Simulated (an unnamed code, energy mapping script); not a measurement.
## VN in the zinc-blende structure: exchange couplings from total energies

How strongly do the moments of VN in the zinc-blende structure couple under PBE+U (3.2 eV)? The plan is to run several orders and fit a Heisenberg model.

Main program and level: unnamed code; PBE with U = 3.2 eV on V d, ortho-atomic projectors; plane waves, U on orthogonalised atomic orbitals unless named otherwise, collinear spin, no spin–orbit coupling.

This is a report of a sequence of runs, with most program output left out.

### 1. The starting structure

Symmetry: F-43m, No. 216, cubic system. The conventional cell has a = 4.593 Å, b = 4.593 Å, c = 4.593 Å, α = 90.00°, β = 90.00°, γ = 90.00°. Nearest to V lie 4 N at 1.99 Å. Nearest to N lie 4 V at 1.99 Å. zincblende prototype, lattice guessed from radii. Farther neighbours and most contacts between anions are not listed.

As a file:

```cif
data_structure
_symmetry_space_group_name_H-M 'P 1'
_symmetry_Int_Tables_number 1
_cell_length_a 3.2478
_cell_length_b 3.2478
_cell_length_c 3.2478
_cell_angle_alpha 60.000
_cell_angle_beta 60.000
_cell_angle_gamma 60.000
_cell_volume 24.22
loop_
_atom_site_label
_atom_site_type_symbol
_atom_site_fract_x
_atom_site_fract_y
_atom_site_fract_z
_atom_site_occupancy
V1 V 0.00000 0.00000 0.00000 1
N2 N 0.25000 0.25000 0.25000 1
```

This cell was built for the study (zincblende prototype, lattice guessed from radii), not taken from an experiment; the compound need not form in this structure.

The cell was relaxed beforehand in the unnamed code under PBE with U = 3.2 eV on V d, ortho-atomic projectors, from parallel moments.

The U corrects the self-interaction that lets semilocal functionals spread d and f electrons too far. Its value here is typed, not computed.

### 2. A first run with parallel moments

One run in the crystal's own cell, under PBE with U = 2.88 eV on V d, ortho-atomic projectors, shows which elements keep a moment. Transition or f elements with 0.3 μB or more enter the spin model; moments induced on other atoms do not.

Contents of input.yaml:

```yaml
crystal:
  lattice:
    - [0.0, 2.296510482, 2.296510482]
    - [2.296510482, 0.0, 2.296510482]
    - [2.296510482, 2.296510482, 0.0]
  atoms:
    - { symbol: V, position: [0.0, 0.0, 0.0], spin: 2.0 }
    - { symbol: "N", position: [0.25, 0.25, 0.25] }
magnetization:
  spin_polarized: true
kpoints:
  mp_grid: { grid: [10, 10, 10] }
hamiltonian:
  xc: pbe
  hubbard:
    sites: [{ species: V, l: d, u_eff: 2.88 }]
    projectors: ortho-atomic
scf:
  occupations: { method: fermi_dirac, width: 0.05 }
output:
  eigenvalues: true
```

The run is started by

```bash
> dft run input.yaml --threads 4 --pin off --max-ram 8192MiB --backend cpu --events-out ev --progress --plain --runs-dir out
```

Wall time 1.5 s (4 threads of Arm Neoverse V2, shared host); peak memory 0.31 GiB; 4.5 s of CPU time.

Spin moment in the sphere by atom:

| atom | spin moment in the sphere (μB) |
| --- | --- |
| V1 | 1.63 |
| N2 | -0.24 |

The run ends ferromagnetic; V carries the moments.

### 3. One set of occupation matrices for all orders

A corrected shell can settle in several orbital fillings. One parallel run, with an occupation width a fifth wider than the orders use, therefore is to supply the occupation matrices. All orders start from them.

input.yaml, the sections that differ from step 2:

```yaml
hamiltonian:
  xc: pbe
  hubbard:
    sites: [{ species: V, l: d, u_eff: 3.2 }]
    projectors: ortho-atomic
scf:
  occupations: { method: fermi_dirac, width: 0.06 }
# crystal, magnetization, kpoints, output: as in step 2
```

Elapsed: 1.3 s, on 4 threads; peak memory 0.3 GiB; 4.1 s of CPU time.

Read from the output:

- final state: ferromagnetic
- electrons in the corrected shells: 3.576 e
- largest moment: 1.637 μB

### 4. Parallel start in cell A (4 atoms)

The parallel order is the zero of energy for this cell and mesh.

Contents of input.yaml:

```yaml
crystal:
  lattice:
    - [0.0, -2.296510482, -2.296510482]
    - [-2.296510482, 0.0, -2.296510482]
    - [2.296510482, 2.296510482, -4.593020964]
  atoms:
    - { symbol: V, position: [0.5, 0.5, 0.5], spin: 2.0 }
    - { symbol: V, position: [0.0, 0.0, 0.0], spin: 2.0 }
    - { symbol: "N", position: [0.125, 0.125, 0.625] }
    - { symbol: "N", position: [0.625, 0.625, 0.125] }
magnetization:
  spin_polarized: true
kpoints:
  mp_grid: { grid: [9, 9, 9] }
hamiltonian:
  xc: pbe
  hubbard:
    sites:
      - { species: V, l: d, u_eff: 3.2 }
      - { site: 0, l: d, u_eff: 3.2, starting_ns: [{ spin: up, occupation_matrix: v1_major }, { spin: down, occupation_matrix: v1_minor }] }
      - { site: 1, l: d, u_eff: 3.2, starting_ns: [{ spin: up, occupation_matrix: v1_major }, { spin: down, occupation_matrix: v1_minor }] }
    projectors: ortho-atomic
    occupation_matrices:
      v1_major:
        matrix:
          - [0.882, 0.0, 0.0, 0.0, 0.0]
          - [0.0, 0.392, 0.0, 0.0, 0.0]
          - [0.0, 0.0, 0.392, 0.0, 0.0]
          - [0.0, 0.0, 0.0, 0.882, 0.0]
          - [0.0, 0.0, 0.0, 0.0, 0.392]
      v1_minor:
        matrix:
          - [0.072, 0.0, 0.0, 0.0, 0.0]
          - [0.0, 0.165, 0.0, 0.0, 0.0]
          - [0.0, 0.0, 0.165, 0.0, 0.0]
          - [0.0, 0.0, 0.0, 0.072, 0.0]
          - [0.0, 0.0, 0.0, 0.0, 0.165]
scf:
  occupations: { method: fermi_dirac, width: 0.05 }
output:
  eigenvalues: true
  write_density: true
  write_potential: true
  elf: true
  volumetric_format: npy
```

It took 6.5 s on 4 threads; peak memory 0.52 GiB.

Spin moment in the sphere by atom:

| atom | spin moment in the sphere (μB) |
| --- | --- |
| V1 | 1.64 |
| V2 | 1.64 |
| N3 | -0.25 |
| N4 | -0.25 |

The run ends ferromagnetic.

Spin density in the ac plane at fractional y = 0.000, with atoms of V within 0.2 Å of it.

Ten even steps from '0' (-0.2 e/Å³) to '9' (2.7 e/Å³):
```
87531110000011246
55432110000011234
22221110000001122
11111110000000111
11111100000000011
00000000000000000
00000000000000000
00000000000000000
00000000000000000
00000000000000000
00000000000000000
00000000000000000
00000000000000000
00000000000000000
00000000000000000
00000000000000000
00000000000000000
00000000000000000
00000000000000000
00000000000000000
00000000000000000
00000000000000000
00000000000000000
11100000000011111
11110000000111111
22211000000111222
44321100000112345
86421100000011357
98521100000011258
```
Columns run along a (3.2 Å), rows up along c (5.6 Å). Atoms in or near the plane, at fractional coordinates: V at (0.00, 0.00).

ELF in the ac plane at fractional y = 0.000, with atoms of V within 0.2 Å of it. It is the smooth field of the valence electrons, not physical close to the nuclei.

Ten even steps from '_' (0.04) to '@' (0.82):
```
%%%%@@%%++..__::====--..__::##@@@@
%%%%@@%%**::__..::--::..__..++%%@@
######**==::____........____::++##
--------::..________________....::
..............______________......
++++++++====--::..________..::--==
%%@@@@@@@@##**==::________..==**##
@@@@@@@@@@@@%%**--..______::==##%%
@@@@%%%%@@@@@@%%++::______..==##@@
@@@@##**##@@@@%%**--..____..==##@@
@@@@%%**##@@@@@@##==..____..--**%%
@@@@@@%%%%@@@@@@%%++::..__..::++%%
%%@@@@@@@@@@@@@@%%++::..____..--**
##%%@@@@@@@@@@%%##++--..____..::++
++**##%%%%%%####**==::..______..--
--====++++++++++==--::..______..::
..::::::::::::::::::......____....
..................................
..______________________..........
________________________..........
________..........________________
______....::::::::....____________
______..::--------::....__________
______..::==++++++==::..__________
==--::..::==++****++--....::======
%%##++::..--++******--....==##%%%%
@@@@%%==..::==**##**==....++%%@@@@
%%@@%%**::..--++****==....++%%@@%%
##%%@@%%==__..==****==..__--##@@%%
```
Columns run along a (3.2 Å), rows up along c (5.6 Å). Atoms in or near the plane, at fractional coordinates: V at (0.00, 0.00).

### 5. Compensated +− start in cell A (4 atoms)

This order reverses 6 of the 12 neighbours at 3.25 Å, 6 of the 6 neighbours at 4.59 Å and 12 of the 24 neighbours at 5.62 Å, counted for an average magnetic atom.

Changes to input.yaml since step 4:

```diff
@@ -7,3 +7,3 @@
     - { symbol: V, position: [0.5, 0.5, 0.5], spin: 2.0 }
-    - { symbol: V, position: [0.0, 0.0, 0.0], spin: 2.0 }
+    - { symbol: V, position: [0.0, 0.0, 0.0], spin: -2.0 }
     - { symbol: "N", position: [0.125, 0.125, 0.625] }
@@ -20,3 +20,3 @@
       - { site: 0, l: d, u_eff: 3.2, starting_ns: [{ spin: up, occupation_matrix: v1_major }, { spin: down, occupation_matrix: v1_minor }] }
-      - { site: 1, l: d, u_eff: 3.2, starting_ns: [{ spin: up, occupation_matrix: v1_major }, { spin: down, occupation_matrix: v1_minor }] }
+      - { site: 1, l: d, u_eff: 3.2, starting_ns: [{ spin: up, occupation_matrix: v1_minor }, { spin: down, occupation_matrix: v1_major }] }
     projectors: ortho-atomic
```

Run time: 4.1 s. Hardware: 4 threads; peak memory 0.51 GiB.

Spin moment in the sphere by atom:

| atom | spin moment in the sphere (μB) |
| --- | --- |
| V1 | 1.44 |
| V2 | -1.44 |
| N3 | -0.11 |
| N4 | 0.11 |

The run ends antiferromagnetic, 203.84 meV a magnetic atom above the parallel order of its cell (energies taken at zero occupation width, not the printed F).

Spin density in the ac plane at fractional y = 0.000, with atoms of V within 0.2 Å of it.

Values in e/Å³, 24 rows by 14 columns, each cell a mean:
```
-1.8 -1.6 -1.0 -0.4 -0.1  0.0  0.0  0.0  0.0  0.0 -0.1 -0.3 -0.7 -1.4
-0.8 -0.8 -0.8 -0.5 -0.2 -0.1  0.0  0.0  0.0  0.0 -0.1 -0.2 -0.5 -0.8
-0.2 -0.2 -0.3 -0.3 -0.2 -0.1  0.0  0.0  0.0  0.0  0.0 -0.1 -0.2 -0.3
-0.1  0.0 -0.1 -0.1 -0.1  0.0  0.0  0.0  0.0  0.0  0.0  0.0 -0.1 -0.1
 0.0  0.0  0.0  0.0  0.0  0.0  0.0  0.0  0.0  0.0  0.0  0.0  0.0  0.0
 0.0  0.0  0.0  0.0  0.0  0.0  0.0  0.0  0.0  0.0  0.0  0.0  0.0  0.0
 0.0  0.0  0.0  0.0  0.0  0.0  0.0  0.0  0.0  0.0  0.0  0.0  0.0  0.0
 0.0 -0.1 -0.1 -0.1 -0.1  0.0  0.0  0.0  0.0  0.0  0.0  0.0  0.0  0.0
 0.0 -0.1 -0.1 -0.1 -0.1  0.0  0.0  0.0  0.0  0.0  0.0  0.0  0.0  0.0
 0.0 -0.1 -0.1 -0.1 -0.1  0.0  0.0  0.0  0.0  0.0  0.0  0.0  0.0  0.0
 0.0  0.0  0.0  0.0  0.0  0.0  0.0  0.0  0.0  0.0  0.0  0.0  0.0  0.0
 0.0  0.0  0.0  0.0  0.0  0.0  0.0  0.0  0.0  0.0  0.0  0.0  0.0  0.0
 0.0  0.0  0.0  0.0  0.0  0.0  0.0  0.0  0.0  0.0  0.0  0.0  0.0  0.0
 0.0  0.0  0.0  0.0  0.0  0.0  0.0  0.0  0.0  0.0  0.0  0.0  0.0  0.0
 0.0  0.0  0.0  0.0  0.0  0.0  0.0  0.0  0.0  0.0  0.0  0.0  0.0  0.0
 0.0  0.0  0.0  0.0  0.0  0.0  0.0  0.0  0.0  0.0  0.0  0.0  0.0  0.0
 0.0  0.0  0.0  0.0  0.0  0.0  0.0  0.0  0.0  0.0  0.0  0.0  0.0  0.0
 0.0  0.0  0.0  0.0  0.0  0.0  0.0  0.0  0.0  0.0  0.0  0.0  0.0  0.0
 0.0  0.0  0.0  0.0  0.0  0.0  0.0  0.0  0.0  0.0  0.0  0.0  0.0  0.0
-0.1 -0.1 -0.1  0.0  0.0  0.0  0.0  0.0  0.0 -0.1 -0.1 -0.1  0.0  0.0
-0.2 -0.3 -0.2 -0.1  0.0  0.0  0.0  0.0  0.0 -0.1 -0.2 -0.3 -0.2 -0.1
-0.7 -0.7 -0.4 -0.2 -0.1  0.0  0.0  0.0  0.0 -0.1 -0.2 -0.5 -0.7 -0.6
-1.6 -1.2 -0.6 -0.2 -0.1  0.0  0.0  0.0  0.0 -0.1 -0.2 -0.5 -1.1 -1.5
-2.3 -1.6 -0.8 -0.3 -0.1  0.0  0.0  0.0  0.0  0.0 -0.1 -0.3 -0.9 -1.8
```
Columns run along a (3.2 Å), rows up along c (5.6 Å). Atoms in or near the plane, at fractional coordinates: V at (0.00, 0.00).

ELF in the ac plane at fractional y = 0.000, with atoms of V within 0.2 Å of it. It is the smooth field of the valence electrons, not physical close to the nuclei.

Ten even steps from '_' (0.03) to '@' (0.82):
```
%%%%@@%%++..__::====--..__::##@@@@
%%%%@@%%**::__..::--::..__..++%%@@
########++::____........__..::++##
--------::..________________..::::
................__________........
++++++++====--::..________..::--==
%%@@@@@@@@##**==::________::--**##
@@@@@@@@@@@@%%**--..______::==##%%
@@@@%%%%@@@@@@##++::..____::==##@@
@@@@##**##@@@@%%**--..____..==##%%
@@@@%%**##@@@@@@##==::____..--**%%
@@@@@@%%%%@@@@@@%%++::..__..::++##
%%@@@@@@@@@@@@@@%%++::..____..--**
##%%@@@@@@@@@@%%##++--..____..::++
++**##%%%%%%%%##**==::..______..--
--====++++++++++==--::..______....
..::::::::::::::::::....________..
........................__________
________________________..........
__________________________________
____..................____________
____......::::::::......__________
____....::--------::::..__________
______..::====++++==::....________
==--::..::==++****++--....::======
%%##++::..--++******--..::==##%%%%
@@@@%%==..::==**##**==..::++%%@@@@
%%@@@@**::..--++****==....++%%@@%%
##%%@@%%==....==****==....--##@@%%
```
Columns run along a (3.2 Å), rows up along c (5.6 Å). Atoms in or near the plane, at fractional coordinates: V at (0.00, 0.00).

### 6. A changed input

The input is changed once more, to see how this run answers a poor choice.

Changes to input.yaml since step 5:

```diff
@@ -10,4 +10,2 @@
     - { symbol: "N", position: [0.625, 0.625, 0.125] }
-magnetization:
-  spin_polarized: true
 kpoints:
@@ -39,7 +37,4 @@
   occupations: { method: fermi_dirac, width: 0.05 }
+  max_iter: 100
 output:
   eigenvalues: true
-  write_density: true
-  write_potential: true
-  elf: true
-  volumetric_format: npy
```

It took 0.02 s on 4 threads; peak memory 0.031 GiB.

The input was rejected at the start.

The program's message: “Error: inconsistent input (magnetization.spin_polarized): false but per-atom `spin:`, `per_species`, `initial_magnetization`, `magnetic_field`, or `spin_locking` is set”

The change that led to it: magnetization = null and crystal.atoms[0].spin = 2.0.

### 7. Order 3: parallel, cell B of 4 atoms

The parallel order again, as the reference for this cell.

This run holds the same structure in another cell (c 5.625 → 4.593 Å, α 73.2 → 90.0°, β 73.2 → 90.0°, γ 60.0 → 90.0°).

Contents of input.yaml:

```yaml
crystal:
  lattice:
    - [0.0, -2.296510482, -2.296510482]
    - [0.0, 2.296510482, -2.296510482]
    - [4.593020964, 0.0, 0.0]
  atoms:
    - { symbol: V, position: [0.5, 0.5, 0.5], spin: 2.0 }
    - { symbol: V, position: [0.0, 0.0, 0.0], spin: 2.0 }
    - { symbol: "N", position: [0.0, 0.5, 0.75] }
    - { symbol: "N", position: [0.5, 0.0, 0.25] }
magnetization:
  spin_polarized: true
kpoints:
  mp_grid: { grid: [8, 8, 6] }
hamiltonian:
  xc: pbe
  hubbard:
    sites:
      - { species: V, l: d, u_eff: 3.2 }
      - { site: 0, l: d, u_eff: 3.2, starting_ns: [{ spin: up, occupation_matrix: v1_major }, { spin: down, occupation_matrix: v1_minor }] }
      - { site: 1, l: d, u_eff: 3.2, starting_ns: [{ spin: up, occupation_matrix: v1_major }, { spin: down, occupation_matrix: v1_minor }] }
    projectors: ortho-atomic
    occupation_matrices:
      v1_major:
        matrix:
          - [0.882, 0.0, 0.0, 0.0, 0.0]
          - [0.0, 0.392, 0.0, 0.0, 0.0]
          - [0.0, 0.0, 0.392, 0.0, 0.0]
          - [0.0, 0.0, 0.0, 0.882, 0.0]
          - [0.0, 0.0, 0.0, 0.0, 0.392]
      v1_minor:
        matrix:
          - [0.072, 0.0, 0.0, 0.0, 0.0]
          - [0.0, 0.165, 0.0, 0.0, 0.0]
          - [0.0, 0.0, 0.165, 0.0, 0.0]
          - [0.0, 0.0, 0.0, 0.072, 0.0]
          - [0.0, 0.0, 0.0, 0.0, 0.165]
scf:
  occupations: { method: fermi_dirac, width: 0.05 }
output:
  eigenvalues: true
```

Run time: 4.2 s. Hardware: 4 threads; peak memory 0.45 GiB; 15 s of CPU time.

The run ends ferromagnetic. For each magnetic atom its energy differs from the parallel run of the first cell by -0.85 meV, an error that one common reference would have brought in.

### 8. Run 4 (compensated +−; cell B, 4 atoms)

This order reverses 8 of the 12 neighbours at 3.25 Å, 0 of the 6 neighbours at 4.59 Å and 16 of the 24 neighbours at 5.62 Å, counted for an average magnetic atom.

Changes to input.yaml since step 7:

```diff
@@ -7,3 +7,3 @@
     - { symbol: V, position: [0.5, 0.5, 0.5], spin: 2.0 }
-    - { symbol: V, position: [0.0, 0.0, 0.0], spin: 2.0 }
+    - { symbol: V, position: [0.0, 0.0, 0.0], spin: -2.0 }
     - { symbol: "N", position: [0.0, 0.5, 0.75] }
@@ -20,3 +20,3 @@
       - { site: 0, l: d, u_eff: 3.2, starting_ns: [{ spin: up, occupation_matrix: v1_major }, { spin: down, occupation_matrix: v1_minor }] }
-      - { site: 1, l: d, u_eff: 3.2, starting_ns: [{ spin: up, occupation_matrix: v1_major }, { spin: down, occupation_matrix: v1_minor }] }
+      - { site: 1, l: d, u_eff: 3.2, starting_ns: [{ spin: up, occupation_matrix: v1_minor }, { spin: down, occupation_matrix: v1_major }] }
     projectors: ortho-atomic
```

Wall time 2.7 s (4 threads); peak memory 0.45 GiB.

The run ends antiferromagnetic, 264.34 meV a magnetic atom above the parallel order of its cell (energies taken at zero occupation width, not the printed F).

### 9. Parallel start in cell C (6 atoms)

A new cell needs its own zero of energy.

Contents of input.yaml:

```yaml
crystal:
  lattice:
    - [0.0, 2.296510482, 2.296510482]
    - [0.0, 2.296510482, -2.296510482]
    - [-6.889531446, -2.296510482, 0.0]
  atoms:
    - { symbol: V, position: [0.0, 0.0, 0.0], spin: 2.0 }
    - { symbol: V, position: [0.333333333, 0.333333333, 0.666666667], spin: 2.0 }
    - { symbol: V, position: [0.666666667, 0.666666667, 0.333333333], spin: 2.0 }
    - { symbol: "N", position: [0.416666667, 0.916666667, 0.833333333] }
    - { symbol: "N", position: [0.75, 0.25, 0.5] }
    - { symbol: "N", position: [0.083333333, 0.583333333, 0.166666667] }
magnetization:
  spin_polarized: true
kpoints:
  mp_grid: { grid: [8, 8, 8] }
hamiltonian:
  xc: pbe
  hubbard:
    sites:
      - { species: V, l: d, u_eff: 3.2 }
      - { site: 0, l: d, u_eff: 3.2, starting_ns: [{ spin: up, occupation_matrix: v1_major }, { spin: down, occupation_matrix: v1_minor }] }
      - { site: 1, l: d, u_eff: 3.2, starting_ns: [{ spin: up, occupation_matrix: v1_major }, { spin: down, occupation_matrix: v1_minor }] }
      - { site: 2, l: d, u_eff: 3.2, starting_ns: [{ spin: up, occupation_matrix: v1_major }, { spin: down, occupation_matrix: v1_minor }] }
    projectors: ortho-atomic
    occupation_matrices:
      v1_major:
        matrix:
          - [0.882, 0.0, 0.0, 0.0, 0.0]
          - [0.0, 0.392, 0.0, 0.0, 0.0]
          - [0.0, 0.0, 0.392, 0.0, 0.0]
          - [0.0, 0.0, 0.0, 0.882, 0.0]
          - [0.0, 0.0, 0.0, 0.0, 0.392]
      v1_minor:
        matrix:
          - [0.072, 0.0, 0.0, 0.0, 0.0]
          - [0.0, 0.165, 0.0, 0.0, 0.0]
          - [0.0, 0.0, 0.165, 0.0, 0.0]
          - [0.0, 0.0, 0.0, 0.072, 0.0]
          - [0.0, 0.0, 0.0, 0.0, 0.165]
scf:
  occupations: { method: fermi_dirac, width: 0.05 }
output:
  eigenvalues: true
```

Run time: 9.5 s. Hardware: 4 threads; peak memory 0.53 GiB.

The run ends ferromagnetic. For each magnetic atom its energy differs from the parallel run of the first cell by -0.65 meV, an error that one common reference would have brought in.

(Part 1 of 2 ends here.)

[Logs and program files are shortened in this print: banners, set-up blocks, solver, clock and traceback lines can be left out without a mark of their own.]

[Logs are printed without paths, hosts, clocks, repeated set-up lines and the standing remarks that a program may print on its own settings, such as how far it seeks lower states.]

[Hosts, paths, dates, database ids (printed as entryN), source tags and the programs' standing remarks are cut or masked in the printed files.]

[Where a cell is said to come from a database of computed structures, the database is the Materials Project.]
